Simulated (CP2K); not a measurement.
# Core excitations of phosphorus pentafluoride, part 2 of 2

Where do the core excitations of phosphorus pentafluoride lie (F K edge), and which settings decide that?

CP2K 2026.2; core excitations of phosphorus pentafluoride by linear-response TDDFT with core-valence separation.

So far. Step 2 (Relaxing the start structure): The optimisation converged. Bond lengths (Å): F1–P2 1.588, P2–F3 1.588, P2–F4 1.571, P2–F5 1.571, P2–F6 1.571. Step 4 (GW2X correction, F K edge): Against PBEh(45%) in aug-cc-pVDZ, the leading lines move by +6.53 eV (F1, to 689.31) and +6.47 eV (F4, to 689.50).

## 5. Another functional, F K edge

Level of this step: core excitations by linear-response TDDFT with core-valence separation, all-electron GAPW, PBEh(60%) (CP2K).

Changed: functional from PBEh(45%) to PBEh(60%).

Contents of run.inp:

```
&GLOBAL
  PROJECT mol
  RUN_TYPE ENERGY
  PRINT_LEVEL LOW
  PREFERRED_DIAG_LIBRARY SCALAPACK
&END GLOBAL
&FORCE_EVAL
  &DFT
    BASIS_SET_FILE_NAME EMSL_BASIS_SETS
    POTENTIAL_FILE_NAME POTENTIAL
    AUTO_BASIS RI_XAS MEDIUM
    CHARGE 0
    &MGRID
      CUTOFF 300
      REL_CUTOFF 50
      NGRIDS 5
    &END MGRID
    &QS
      METHOD GAPW
    &END QS
    &POISSON
      PERIODIC NONE
      PSOLVER WAVELET
    &END POISSON
    &SCF
      SCF_GUESS ATOMIC
      EPS_SCF 1.0E-07
      MAX_SCF 60
    &END SCF
    &XC
      &XC_FUNCTIONAL
        &HYB_GGA_XC_PBEH
          _BETA 0.60
        &END HYB_GGA_XC_PBEH
      &END XC_FUNCTIONAL
      &HF
        FRACTION 0.6
        &MEMORY
          MAX_MEMORY 3000
        &END MEMORY
      &END HF
    &END XC
    &XAS_TDP
      &DONOR_STATES
        DEFINE_EXCITED BY_INDEX
        ATOM_LIST 1 4
        STATE_TYPES 1s 1s
        N_SEARCH 10
        LOCALIZE
      &END DONOR_STATES
      TAMM_DANCOFF T
      N_EXCITED 30
      GRID F 150 200
      &KERNEL
        RI_REGION 3
        &XC_FUNCTIONAL
          &HYB_GGA_XC_PBEH
            _BETA 0.60
          &END HYB_GGA_XC_PBEH
        &END XC_FUNCTIONAL
        &EXACT_EXCHANGE
          FRACTION 0.6
        &END EXACT_EXCHANGE
      &END KERNEL
    &END XAS_TDP
    &LOCALIZE
    &END LOCALIZE
  &END DFT
  &SUBSYS
    &CELL
      ABC 12 12 12
      PERIODIC NONE
    &END CELL
    &TOPOLOGY
      &CENTER_COORDINATES
      &END CENTER_COORDINATES
    &END TOPOLOGY
    &COORD
      F     0.009796   -0.000000    1.587762
      P    -0.000062    0.000000    0.000000
      F     0.009797    0.000000   -1.587762
      F     1.570495   -0.000000   -0.000000
      F    -0.795013    1.354903   -0.000000
      F    -0.795013   -1.354903   -0.000000
    &END COORD
    &KIND F
      BASIS_SET aug-cc-pVDZ
      POTENTIAL ALL
    &END KIND
    &KIND P
      BASIS_SET aug-cc-pVDZ
      POTENTIAL ALL
    &END KIND
  &END SUBSYS
&END FORCE_EVAL
```

The run is started by

```sh
> OMP_NUM_THREADS=2 cp2k.psmp -i run.inp -o run.out
```

Numbers of over 12 decimals in the logs are rounded to 6 here.

The program printed:

```text
 [... SCF ...]
 Total energy:                                              -840.212475
 [...]
  # Start of calculations for donor state of type 1s for atom   1 of kind F
    The following localized MO(s) have been associated with the donor state(s)
    based on the overlap with the components of a minimal STO basis:
                                             Spin   MO index     overlap(sum)
                                                1          5          0.99861
[...]
Mulliken population analysis retricted to the associated MO(s) yields:
                                                  Spin  MO index     charge
                                                     1         4      0.999
    Calculations done:
    First singlet XAS excitation energy (eV):                689.807555
  !===========================================================================!
  !     End of TDDFPT driven X-rays absorption spectroscopy calculations      !
  !===========================================================================!
 ENERGY| Total FORCE_EVAL ( QS ) energy [hartree]           -840.212475
```

The job ended after 34 s (2 threads of Arm Neoverse V2, shared host; peak memory 1.4 GiB; 57 s of CPU time).

Against PBEh(45%) in aug-cc-pVDZ, the leading lines move by +7.09 eV (F1, to 689.87) and +6.78 eV (F4, to 689.81); the strength of F1's goes from 0.0199 to 0.0279. The next line of F1 over the strength cut lies 3.38 eV higher, against 2.78.

## 6. GW2X on another functional, F K edge

Changed: functional from PBEh(45%) to PBEh(60%) and GW2X switched on. The orbitals of the earlier run with this functional and basis are copied in, so most of the SCF is skipped.

Contents of run.inp:

```
&GLOBAL
  PROJECT mol
  RUN_TYPE ENERGY
  PRINT_LEVEL LOW
  PREFERRED_DIAG_LIBRARY SCALAPACK
&END GLOBAL
&FORCE_EVAL
  &DFT
    BASIS_SET_FILE_NAME EMSL_BASIS_SETS
    POTENTIAL_FILE_NAME POTENTIAL
    AUTO_BASIS RI_XAS MEDIUM
    CHARGE 0
    &MGRID
      CUTOFF 300
      REL_CUTOFF 50
      NGRIDS 5
    &END MGRID
    &QS
      METHOD GAPW
    &END QS
    &POISSON
      PERIODIC NONE
      PSOLVER WAVELET
    &END POISSON
    &SCF
      SCF_GUESS RESTART
      EPS_SCF 1.0E-07
      MAX_SCF 60
    &END SCF
    &XC
      &XC_FUNCTIONAL
        &HYB_GGA_XC_PBEH
          _BETA 0.60
        &END HYB_GGA_XC_PBEH
      &END XC_FUNCTIONAL
      &HF
        FRACTION 0.6
        &MEMORY
          MAX_MEMORY 3000
        &END MEMORY
      &END HF
    &END XC
    &XAS_TDP
      &DONOR_STATES
        DEFINE_EXCITED BY_INDEX
        ATOM_LIST 1 4
        STATE_TYPES 1s 1s
        N_SEARCH 10
        LOCALIZE
      &END DONOR_STATES
      TAMM_DANCOFF T
      N_EXCITED 30
      GRID F 150 200
      &KERNEL
        RI_REGION 3
        &XC_FUNCTIONAL
          &HYB_GGA_XC_PBEH
            _BETA 0.60
          &END HYB_GGA_XC_PBEH
        &END XC_FUNCTIONAL
        &EXACT_EXCHANGE
          FRACTION 0.6
        &END EXACT_EXCHANGE
      &END KERNEL
      &GW2X
      &END GW2X
    &END XAS_TDP
    &LOCALIZE
    &END LOCALIZE
  &END DFT
  &SUBSYS
    &CELL
      ABC 12 12 12
      PERIODIC NONE
    &END CELL
    &TOPOLOGY
      &CENTER_COORDINATES
      &END CENTER_COORDINATES
    &END TOPOLOGY
    &COORD
      F     0.009796   -0.000000    1.587762
      P    -0.000062    0.000000    0.000000
      F     0.009797    0.000000   -1.587762
      F     1.570495   -0.000000   -0.000000
      F    -0.795013    1.354903   -0.000000
      F    -0.795013   -1.354903   -0.000000
    &END COORD
    &KIND F
      BASIS_SET aug-cc-pVDZ
      POTENTIAL ALL
    &END KIND
    &KIND P
      BASIS_SET aug-cc-pVDZ
      POTENTIAL ALL
    &END KIND
  &END SUBSYS
&END FORCE_EVAL
```

The program printed:

```text
 [... SCF ...]
 Total energy:                                              -840.212475
 [...]
  # Start of calculations for donor state of type 1s for atom   1 of kind F
    The following localized MO(s) have been associated with the donor state(s)
    based on the overlap with the components of a minimal STO basis:
                                             Spin   MO index     overlap(sum)
                                                1          5          0.99861
[...]
4                        0.000017
      Final GW2X shift for this donor MO (eV):  -1.883913
    Calculations done:
    First singlet XAS excitation energy (eV):                687.923650
    Ionization potentials for XPS (GW2X):                    694.399263
  !===========================================================================!
  !     End of TDDFPT driven X-rays absorption spectroscopy calculations      !
  !===========================================================================!
 ENERGY| Total FORCE_EVAL ( QS ) energy [hartree]           -838.105367
```

It took 16 s on 2 threads; peak memory 1.4 GiB.

The closing ENERGY line (-838.105 Ha) differs from the SCF total energy (-840.212 Ha); it is printed after the GW2X step and isn't used here.

Against PBEh(45%) in aug-cc-pVDZ, the leading lines move by +5.27 eV (F1, to 688.05) and +4.89 eV (F4, to 687.92). The next line of F1 over the strength cut lies 3.38 eV higher, against 2.78.

```csv
atom,GW2X shift (eV),core ionisation energy (eV),leading line (eV),term value (eV)
F1,-1.82,693.44,688.05,5.39
F4,-1.88,694.40,687.92,6.48
```

## 7. The F K edge level by level

| level | exact exchange (%) | F1 (eV) | F4 (eV) |
| --- | --- | --- | --- |
| PBEh(45%) | 45 | 682.78 | 683.03 |
| PBEh(60%) | 60 | 689.87 | 689.81 |
| PBEh(45%) + GW2X | 45 | 689.31 | 689.50 |
| PBEh(60%) + GW2X | 60 | 688.05 | 687.92 |

Leading lines.

## 8. What came out

```yaml
f_1s_ionisation_energy_pbeh_45_gw2x: F1 693.40 and F4 694.33 eV
f_k_edge_leading_lines_pbeh_45_gw2x: F1 689.31 eV and F4 689.50 eV
```

With GW2X the ionisation energy of F1 follows the functional less (693.40 and 693.44 eV) than the term value does (4.09 and 5.39 eV). At the F K edge the leading line of F1 moves from 682.8 eV (PBEh(45%)) to 689.9 eV (PBEh(60%)); with GW2X it lies at 689.3 eV (PBEh(45%)) and 688.0 eV (PBEh(60%)). At PBEh(45%) + GW2X the leading lines run from F1 (bonded to P) to F4 (bonded to P) over 0.19 eV. Runs at the P K edge aren't shown: these contracted bases don't describe a second-row 1s level, and GW2X moved it by tens of eV. Lines are vertical, at one geometry, with no vibrational structure. GW2X ionisation energies and lines can be off by 1 to 2 eV either way, and a good line position may hide errors that cancel. These values hold no scalar relativity, about 0.7 eV for F 1s. Rydberg lines, and the discretised continuum above threshold, depend on the basis and the box.

[Banner, clock and machine lines of the logs are left out without a mark of their own.]

[Logs are printed without paths, hosts, clocks, repeated set-up lines and the standing remarks that a program may print on its own settings, such as how far it seeks lower states.]

[Hosts, paths, dates, database ids (printed as entryN), source tags and the programs' standing remarks are cut or masked in the printed files.]
